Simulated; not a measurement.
**BAs (honeycomb bilayer): band gap by G0W0 on PBE**

How far does one-shot GW move the PBE gap of BAs (honeycomb bilayer)?

Method: PBE, then G0W0 on it, plane waves, PAW.

### 1. Starting point

The cell holds 4 atoms: 2 B and 2 As. Its edges and angles: a = 3.372 Å, b = 3.372 Å, c = 30.500 Å, α = 90.0°, β = 90.0°, γ = 120.0°. Regions: layer 1 (BAs-hc), 2 atoms (1 B and 1 As); layer 2 (BAs-hc), 2 atoms (1 B and 1 As). Vacuum lies along c.

The structure was relaxed with PBE-D3(BJ). The runs that relaxed it are not among those shown. The Coulomb interaction is cut off across the vacuum.

### 2. The PBE band structure

Levels along a band path, at the cheap level, show where the edges lie and whether the meshes to come will hold them.

This step: DFT, PBE, plane waves, PAW; PAW set soft_1.

File input.yaml:

```yaml
crystal:
  lattice:
    - [3.3724150749, 0.0, 0.0]
    - [-1.6862075375, 2.920597127, 0.0]
    - [0.0, 0.0, 30.5]
  atoms:
    - { symbol: B, position: [0.3333333333, 0.6666666667, 0.4401952518] }
    - { symbol: As, position: [0.6666666667, 0.3333333333, 0.4402614248] }
    - { symbol: B, position: [0.3333333333, 0.6666666667, 0.5598047482] }
    - { symbol: As, position: [0.0, 0.0, 0.5597385752] }
  periodic: [true, true, false]
kpoints:
  mp_grid: { grid: [6, 6, 1] }
  band_path:
    path:
      - [0, 0, 0]
      - [0.5, 0, 0]
      - [0.3333333333333, 0.3333333333333, 0]
      - [0, 0, 0]
    npoints: 10
hamiltonian:
  xc: pbe
  pseudopotentials: { kind: paw, paw: { folder: soft_1 } }
scf:
  occupations: { method: fermi_dirac, width: 0.02 }
  n_extra_bands: 5
output:
  eigenvalues: true
  write_density: true
  write_potential: true
  elf: true
  volumetric_format: npy
```

On the command line:

```
dft run input.yaml --threads 4 --pin off --max-ram 17510MiB --backend cpu --events-out ev --progress --plain --runs-dir out
```

Numbers of over 12 decimals in the logs are rounded to 6 here.

Log:

```text
scf.n_extra_bands = 5 over 18 filled bands (N_el = 36.0): the run solves 23 bands
Engine: dft, aarch64-unknown-linux-gnu
Pseudopotentials: kind: paw
Pseudopotential: B, paw, valence charge 3, recommended cutoff 420 eV (normal), soft_1/B.paw
Pseudopotential: As, paw, valence charge 15, recommended cutoff 420 eV (normal), soft_1/As.paw
Functional definition: PBE
  parameter kappa = 0.804
  parameter beta = 0.066725
  exchange = pbe_x(kappa = kappa, mu = beta*pi^2/3)
  correlation = pbe_c(beta = beta)
Crystal: 4 atoms, lattice volume = 300.409 Å³
Basis set: ecut = 420 eV, 5897 PW (Γ)
Bands: 23, of which v1, the nominal top of the filled ones, is band 18 counted from 1 (17 counted from 0)
Symmetry: 12 space group operations
Space group: P-3m1 (ITA 164), of the structure as read, at distance tolerance 6.7e-5 Å
k-points: 7 of 36
Non-local potential: B, projectors of the file, l = 0: 2, l = 1: 2, l = 2: 1
Non-local potential: As, projectors of the file, l = 0: 2, l = 1: 2, l = 2: 3, l = 3: 1
PAW form: soft (Blöchl's): semilocal exchange-correlation on the pseudo side does not see the compensation charge
PAW one-centre angular grid: B, 110 points (default); XC on 64 Gauss nodes
PAW one-centre angular grid: As, 590 points (default); XC on 64 Gauss nodes
Initial density: superposition of atomic densities (neutral atoms: chi_scale 0, normalization atom)
Initial wavefunctions: pseudopotential atomic-orbital guess
Functional: x = pbe(κ = 0.804, μ = 0.219515), c = pbe(β = 0.066725)
SCF iter   1: F=—  HF=-10023.902885 eV  |F-HF|=—  |Δ(HF+E_count)|=         —  Δρ=3.28e-2  dr2=4.43e0  ethr=3.10e-3  ⟨swp⟩=12.3  Hψ=1099  notcnv=0
preconditioner: auto → LDOS  [metal: Δε(μ)=0.000 eV  Ē_g=10.395 eV  σ=0.020 eV  W_gap=0.00  n_scr=18 (ndim 8)  ℏωp=8.6 eV  f_vac=0.729  D(μ)=2.78/eV (n_scr^D=12)  β→1.0]
SCF iter   2: F=—  HF=-10023.726224 eV  |F-HF|=—  |Δ(HF+E_count)|=   1.77e-1  Δρ=2.88e-2  dr2=3.58e0  ethr=3.10e-3  ⟨swp⟩=5.4  Hψ=412  notcnv=0  defer=6
preconditioner: auto → Resta (q_TF=auto, 1.916 Å⁻¹)  ε∞=1.7  [insulator: Δε(μ)=1.331 eV  Ē_g=10.111 eV  σ=0.020 eV  W_gap=1.00  n_scr=18 (ndim 8)  ℏωp=8.6 eV  f_vac=0.738  D(μ)=0.00/eV (n_scr^D=0)  ε∞_Penn≈1.7  vacuum switching on, ρ_ref=7.4e-3 e/Å³  β→0.5]
SCF iter   3: F=—  HF=-10022.631964 eV  |F-HF|=—  |Δ(HF+E_count)|=    1.09e0  Δρ=5.77e-3  dr2=6.57e-2  ethr=3.10e-3  ⟨swp⟩=4.0  Hψ=365  notcnv=0  defer=7
SCF iter   4: F=—  HF=-10022.635521 eV  |F-HF|=—  |Δ(HF+E_count)|=   3.56e-3  Δρ=1.49e-3  dr2=9.44e-3  ethr=1.82e-4  ⟨swp⟩=4.7  Hψ=398  notcnv=0  defer=6
SCF iter   5: F=—  HF=-10022.631507 eV  |F-HF|=—  |Δ(HF+E_count)|=   4.01e-3  Δρ=5.27e-4  dr2=1.15e-3  ethr=2.62e-5  ⟨swp⟩=3.1  Hψ=333  notcnv=0  defer=6
SCF iter   6: F=—  HF=-10022.631262 eV  |F-HF|=—  |Δ(HF+E_count)|=   2.45e-4  Δρ=1.64e-4  dr2=1.50e-4  ethr=3.19e-6  ⟨swp⟩=3.0  Hψ=273  notcnv=0  defer=6
SCF iter   7: F=—  HF=-10022.631262 eV  |F-HF|=—  |Δ(HF+E_count)|=   4.70e-7  Δρ=7.44e-5  dr2=2.84e-5  ethr=4.17e-7  ⟨swp⟩=3.0  Hψ=256  notcnv=0  defer=6
SCF iter   8: F=—  HF=-10022.631261 eV  |F-HF|=—  |Δ(HF+E_count)|=   5.55e-7  Δρ=1.42e-5  dr2=4.30e-7  ethr=7.88e-8  ⟨swp⟩=2.9  Hψ=272  notcnv=0  defer=6
SCF iter   9: F=—  HF=-10022.631262 eV  |F-HF|=—  |Δ(HF+E_count)|=   4.13e-7  Δρ=6.13e-6  dr2=1.66e-7  ethr=2.78e-10  ⟨swp⟩=15.0  Hψ=905  notcnv=0
SCF iter  10: F=-10022.631262 eV  HF=-10022.631262 eV  |F-HF|=6.00e-11  |Δ(HF+E_count)|=   4.05e-8  Δρ=7.08e-7  dr2=1.89e-9  ethr=2.78e-10  ⟨swp⟩=3.4  Hψ=316  notcnv=0
SCF 1 converged in 10 iterations: F = -10022.631262 eV  dr2 = 1.89e-9
  greatest PAW one-centre occupation: 0.999 electrons in one spin orbital (limit 2), on the As atom at site 3 (counted from 0), in its partial waves of l = 2
NSCF: frozen V_eff on 31 k-points
WARN: The output density's exchange-correlation potential varies sharply where the density is thin. Do not read a vacuum level from v_tot or v_xc, or from such a field of the output density. On a cell that repeats whose density bears no net charge and no dipole along the vacuum's axis use v_es (v_loc + v_h of the components); under efield.dipole_correction with no amplitude use v_es + v_field, which holds any externa [...]
SCF converged after 10 iterations
Free energy (F): -10022.631262 eV
Harris-Foulkes:  -10022.631262 eV  (|F-HF|=6.00e-11)
Internal energy: -10022.631199 eV  (E = F + TS)
E sigma→0 (E₀):  -10022.631230 eV
Entropy (-TS):   -0.000063 eV (-0.016 meV/atom)
Fermi energy:    -4.846827 eV
--- Per-component energies (eV) ---
  E_band       = -984.592191
  E_kinetic    = 289.409961
  E_local      = -69729.922138  (includes V_loc(G=0)·N_el)
  E_nonlocal   = -768.127198
  E_hartree    = 34838.415134
  E_xc         = -203.837413
  E_vxc        = -221.233555  (∫ρ·V_xc dr)
  E_paw        = -4184.390268  (= ΣΔE_a)
  E_vpaw       = -231.544830  (= ΣTr[D̂ρ^β])
  E_aug_tail   = 0.000001  (compensation charges beyond the density's cutoff)
  E_ewald      = 29735.820722
  E_smearing   = -0.000063  (= −TS)
  E_closure    = -0.000000  (closes the sum)
  Σ components = -10022.631262   (vs F -10022.631262, Δ=0.00e0)
--- Band table (eV; the first three rows and the last of 7) ---
  k-point 0: bands = [... 14 lower, -6.4846, -6.4846, -6.4440, -6.4440, -1.2509 (-1.2510°), -1.0586 (-1.0588°), -1.0328 (-1.0328°), -0.5605, ... 1 higher]
  k-point 1: bands = [... 14 lower, -8.4304, -7.7692, -7.2101, -7.1264, -1.3570 (-1.3570°), -1.1307 (-1.1307°), -0.7029 (-0.7031°), -0.1143, ... 1 higher]
  k-point 2: bands = [... 14 lower, -8.2089, -8.1051, -7.8109, -6.6176, -2.2517, -2.1222, -1.8554, -1.2104, ... 1 higher]
  k-point 6: bands = [... 14 lower, -10.9728, -10.9728, -4.9865, -4.9865, -4.7210, -3.6626, 1.2281, 1.2281, ... 1 higher]
  ° read free of the cell's end (the report's vacuum.weakly_bound_levels)
```

It took 2.9 s on 4 threads of Arm Neoverse V1, shared host; peak memory 0.61 GiB.

This step gave:

```yaml
filled_bands: 18
gap: 0.2655 eV
valence_top_at: K
conduction_bottom_at: K
least_direct_gap: 0.2655 eV
cell_height: 30.50 Å
thickness_between_outer_atoms: 3.648 Å
ionisation_potential_top_face: 4.986 eV
electron_affinity_top_face: 4.721 eV
```

The gap is direct, at (0.333, 0.333, 0.000).

Electronic bands along the path, in eV, zero at the top of the highest nominally filled band:

| point | band 15 | band 16 | band 17 | band 18 | band 19 | band 20 | band 21 | band 22 |
| --- | --- | --- | --- | --- | --- | --- | --- | --- |
| Γ | -1.50 | -1.50 | -1.46 | -1.46 | 3.74 | 3.93 | 3.95 | 4.43 |
| halfway | -3.57 | -2.77 | -2.67 | -2.28 | 3.15 | 3.41 | 4.42 | 4.85 |
| M | -3.61 | -3.50 | -1.23 | -1.00 | 1.48 | 1.69 | 2.45 | 2.74 |
| halfway | -4.91 | -4.80 | -0.88 | -0.68 | 1.41 | 1.49 | 4.36 | 4.67 |
| K | -5.99 | -5.99 | 0.00 | 0.00 | 0.27 | 1.32 | 6.21 | 6.21 |
| halfway | -3.64 | -3.61 | -3.24 | -1.98 | 3.95 | 4.37 | 4.66 | 4.79 |
| Γ | -1.50 | -1.50 | -1.46 | -1.46 | 3.74 | 3.93 | 3.95 | 4.43 |

Electrostatic potential energy in the ca plane at fractional y = 0.667, with atoms of B within 0.2 Å of it. With pseudopotentials it is smooth inside the atoms' cores, unlike the true potential.

Ten even steps from '0' (-35 eV) to '9' (0 eV), each cell a mean:
```
99999999999999999999865689999986568999999999
99999999999999999999865689999986568999999999
99999999999999999999876789999987678999999999
99999999999999999999865789999987678999999999
99999999999999999998620279999972026899999999
99999999999999999998500058999850005899999999
99999999999999999998500068999860005899999999
99999999999999999999753589999985357999999999
99999999999999999999877789999987678999999999
```
Columns run along c (16.0 Å, from fractional 0.18 to 0.70 of the cell; values clipped at the 3rd and 97th percentile), rows up along a (3.4 Å). Atoms in or near the plane, at fractional coordinates: B at (0.44, 0.33), B at (0.56, 0.33).

ELF in the ca plane at fractional y = 0.667, with atoms of B within 0.2 Å of it. It is the smooth field of the valence electrons, not physical close to the nuclei.

Ten even steps from '0' (0.00) to '9' (0.78), each cell a mean:
```
00000000000000000245666665101566666642000000
00000000000000000245666665101566666542000000
00000000000000000246788875101578887642000000
00000000000000000146899985101589998631000000
00000000000000000136765775101576567631000000
00000000000000000135520255101552015531000000
00000000000000000136632465101564246631000000
00000000000000000136899985101589998631000000
00000000000000000146899985101589998642000000
```
Columns run along c (16.0 Å, from fractional 0.18 to 0.70 of the cell), rows up along a (3.4 Å). Atoms in or near the plane, at fractional coordinates: B at (0.44, 0.33), B at (0.56, 0.33).

### 3. One-shot GW

Now the one-shot GW correction: screening in the RPA, then the self-energy of the levels asked for. This step takes PAW set soft_1 files.

This step: G0W0 on PBE, plane waves, PAW; PAW set soft_1.

input.yaml, the sections that differ from step 2:

```yaml
kpoints:
  mp_grid: { grid: [6, 6, 1] }
scf:
  occupations: { method: fixed }
  convergence: { dr2_threshold: 1.0e-10 }
gw:
  n_empty_bands: 443
  ecut_chi: 75.0
  qp_bands: [v2, c2]
  qp_kpoints: band_edges
  screening: { model: contour_deformation }
# crystal, hamiltonian: as in step 2
# output: removed
```

Log:

```text
[...]
Crystal: 4 atoms, lattice volume = 300.409 Å³
Basis set: ecut = 420 eV, 5897 PW (Γ)
Bands: 22, of which v1, the nominal top of the filled ones, is band 18 counted from 1 (17 counted from 0)
Symmetry: 12 space group operations
[...]
k-points: 7 of 36
[...]
SCF iter   1: F=—  HF=-10023.900137 eV  |F-HF|=—  |Δ(HF+E_count)|=         —  Δρ=3.27e-2  dr2=4.41e0  ethr=3.10e-3  ⟨swp⟩=6.4  Hψ=721  notcnv=0  defer=13
[...]
SCF iter  10: F=-10022.631253 eV  HF=-10022.631253 eV  |F-HF|=2.00e-11  |Δ(HF+E_count)|=  9.60e-10  Δρ=1.01e-7  dr2=2.56e-11  ethr=1.00e-12  ⟨swp⟩=12.9  Hψ=869  notcnv=0
SCF 1 converged in 10 iterations: F = -10022.631253 eV  dr2 = 2.56e-11
[...]
NSCF: frozen V_eff on 7 k-points
G₀W₀ screening: q 1/7
[... further progress lines ...]
SCF converged after 10 iterations
Free energy (F): -10022.631253 eV
[...]
Internal energy: -10022.631253 eV  (E = F + TS)
E sigma→0 (E₀):  -10022.631253 eV
Fermi energy:    -4.986431 eV
[...]
--- Band table (eV; the first three rows and the last of 7) ---
  k-point 0: bands = [... 14 lower, -6.4847, -6.4847, -6.4441, -6.4441, -1.2509 (-1.2510°), -1.0585 (-1.0587°), -1.0328, -0.5605]
  k-point 1: bands = [... 14 lower, -8.4304, -7.7691, -7.2101, -7.1264, -1.3570 (-1.3570°), -1.1307 (-1.1307°), -0.7029, -0.1143]
  k-point 2: bands = [... 14 lower, -8.2089, -8.1051, -7.8109, -6.6176, -2.2517, -2.1222, -1.8554, -1.2104]
  k-point 6: bands = [... 14 lower, -10.9728, -10.9728, -4.9864, -4.9864, -4.7211, -3.6627, 1.2281, 1.2281]
  ° read free of the cell's end (the report's vacuum.weakly_bound_levels)
--- G₀W₀: contour deformation, 8 samples at zero and on the imaginary axis and 2 off it, 36 q-points, 443 empty bands' worth ---
  eigenvalues of the whole cell's RPA ε∞ on this k-mesh (on a slab, of 1 + 4πα/V) = 1.1775, 164.5471, 164.5471; static W/v taken at q = 0 is 0.140611
  bands read: the sum over 461 bands ends inside a degenerate multiplet in 1 slot, whose members it reads at an even weight; the widest, k=6: bands 461 to 462 (counted from 1) at 1/2 each
  gw.qp_kpoints: band_edges: 5 of 7 stored k-points solved, in 1 pass; an edge of the gap read off the rows below is read off those points alone
    valence top: of the k-points left out ik 2 came nearest to being solved in a further pass, in band 18 (counted from 1, as in the quasiparticle table): it holds the edge there only if its correction is more favourable than any solved in that band by at least 1.631 eV; those differ by 0.045 eV
    conduction bottom: of the k-points left out ik 2 came nearest to being solved in a further pass, in band 19 (counted from 1, as in the quasiparticle table): it holds the edge there only if its correction is more favourable than any solved in that band by at least 2.469 eV; those differ by 0.301 eV
  `?` marks the rows in doubt; gw_qp.tsv's column doubts and the gw_qp event give each row's grounds
    ik  band        ε_KS         Σx   Σc(E_QP)       V_xc       Z   E_QP_lin       E_QP  E_QP is
     0    17     -6.4441   -17.6961     2.1562   -15.3857  0.6156    -6.6027    -6.5983  root
     0    18     -6.4441   -17.6961     2.1562   -15.3857  0.6156    -6.6027    -6.5983  root
     0    19     -1.2509    -6.0578    -3.8736   -10.0218  0.6327    -1.1592    -1.1606  root
     0    20     -1.0585    -6.2938    -3.9132   -10.3992  0.6418    -0.8604    -0.8664  root
     1    17     -7.2101   -17.5133     2.3920   -14.9521  0.5987    -7.3868    -7.3793  root ?
     1    18     -7.1264   -17.5807     2.3547   -15.0550  0.6073    -7.3030    -7.2975  root
     1    19     -1.3570    -8.7885    -4.7524   -13.8578  0.6115    -1.0180    -1.0400  root
     1    20     -1.1307    -9.0596    -4.8840   -14.2753  0.5927    -0.7759    -0.7989  root ?
     3    17     -6.2141   -13.1181     1.3432   -11.6284  0.5869    -6.3619    -6.3606  root ?
     3    18     -5.9827   -13.8198     1.4886   -12.1442  0.6009    -6.1777    -6.1696  root
     3    19     -3.5046    -7.1666    -3.7887   -10.9935  0.6117    -3.4663    -3.4664  root
     3    20     -3.2944    -8.3247    -3.5369   -11.8830  0.6135    -3.2715    -3.2730  root
     5    17     -6.6104   -13.2110     1.6071   -11.4235  0.5624    -6.7784    -6.7909  root ?
     5    18     -5.7012   -13.6753     1.1982   -12.3192  0.6092    -5.8638    -5.8591  root
     5    19     -3.3336    -7.7317    -3.6929   -11.4646  0.6100    -3.2933    -3.2935  root
     5    20     -2.7409    -7.9893    -4.0268   -12.0752  0.5864    -2.6816    -2.6820  root ?
     6    17     -4.9864   -13.6723     0.8197   -12.7103  0.6125    -5.1331    -5.1287  root
     6    18     -4.9864   -13.6723     0.8197   -12.7103  0.6125    -5.1331    -5.1287  root
     6    19     -4.7211    -7.7756    -3.0553   -10.8466  0.6203    -4.7054    -4.7054  root
     6    20     -3.6627    -7.7163    -3.7330   -11.5295  0.7244    -3.5924    -3.5825  root
```

Wall time 2.4 min (4 threads); peak memory 2.6 GiB; 9.4 min of CPU time.

Numbers from this step:

- bands summed: 461
- plane waves in the screening matrix: 469
- q-points in the mesh: 36
- G0W0 gap on the mesh: 0.4233 eV
- k of the valence top: 0.3333, 0.3333, 0
- k of the conduction bottom: 0.3333, 0.3333, 0
- starting gap on the mesh: 0.2653 eV
- Z at the valence top: 0.6125
- Z at the conduction bottom: 0.6203
- least direct G0W0 gap on the computed points: 0.4233 eV

The gap on the mesh goes from 0.27 eV to 0.42 eV, a correction of +0.16 eV. Between the two edge states, bare exchange in place of the xc potential would open the gap by 4.03 eV, and correlation takes back 3.88 eV.

Limits: finite bands, cutoff and mesh; coarse mesh for a sheet; no spin-orbit coupling. v1 is the top filled band, c1 the lowest empty one. Levels before and after the correction, in eV, zero at the valence-band top of each column:

|  | conduction bottom | valence top |
| --- | --- | --- |
| Kohn-Sham | 0.27 | 0.00 |
| G0W0 | 0.42 | 0.00 |

|  | level | occupation | energy (eV) |
| --- | --- | --- | --- |
| Kohn-Sham | (0.333 0.333 0) v2-v1 | 2 | 0.000 |
| Kohn-Sham | (0.333 0.333 0) c1 | 0 | 0.265 |
| Kohn-Sham | (0.333 0.333 0) c2 | 0 | 1.324 |
| G0W0 | (0.333 0.333 0) v2-v1 | 2 | 0.000 |
| G0W0 | (0.333 0.333 0) c1 | 0 | 0.423 |
| G0W0 | (0.333 0.333 0) c2 | 0 | 1.546 |

[end of part 1 of 2]

[Paths, hosts, dates, memory and timing lines, banners, echoed tables and standing remarks are left out of the program output.]

[Logs are printed without paths, hosts, clocks, repeated set-up lines and the standing remarks that a program may print on its own settings, such as how far it seeks lower states.]

[Runs of the session that timed out or met a known fault of the program may be left out.]

[Cells called generated may have been cut or substituted from an entry of the Crystallography Open Database or the Materials Project.]

[Hosts, paths, dates, database ids (printed as entryN), source tags and the programs' standing remarks are cut or masked in the printed files.]
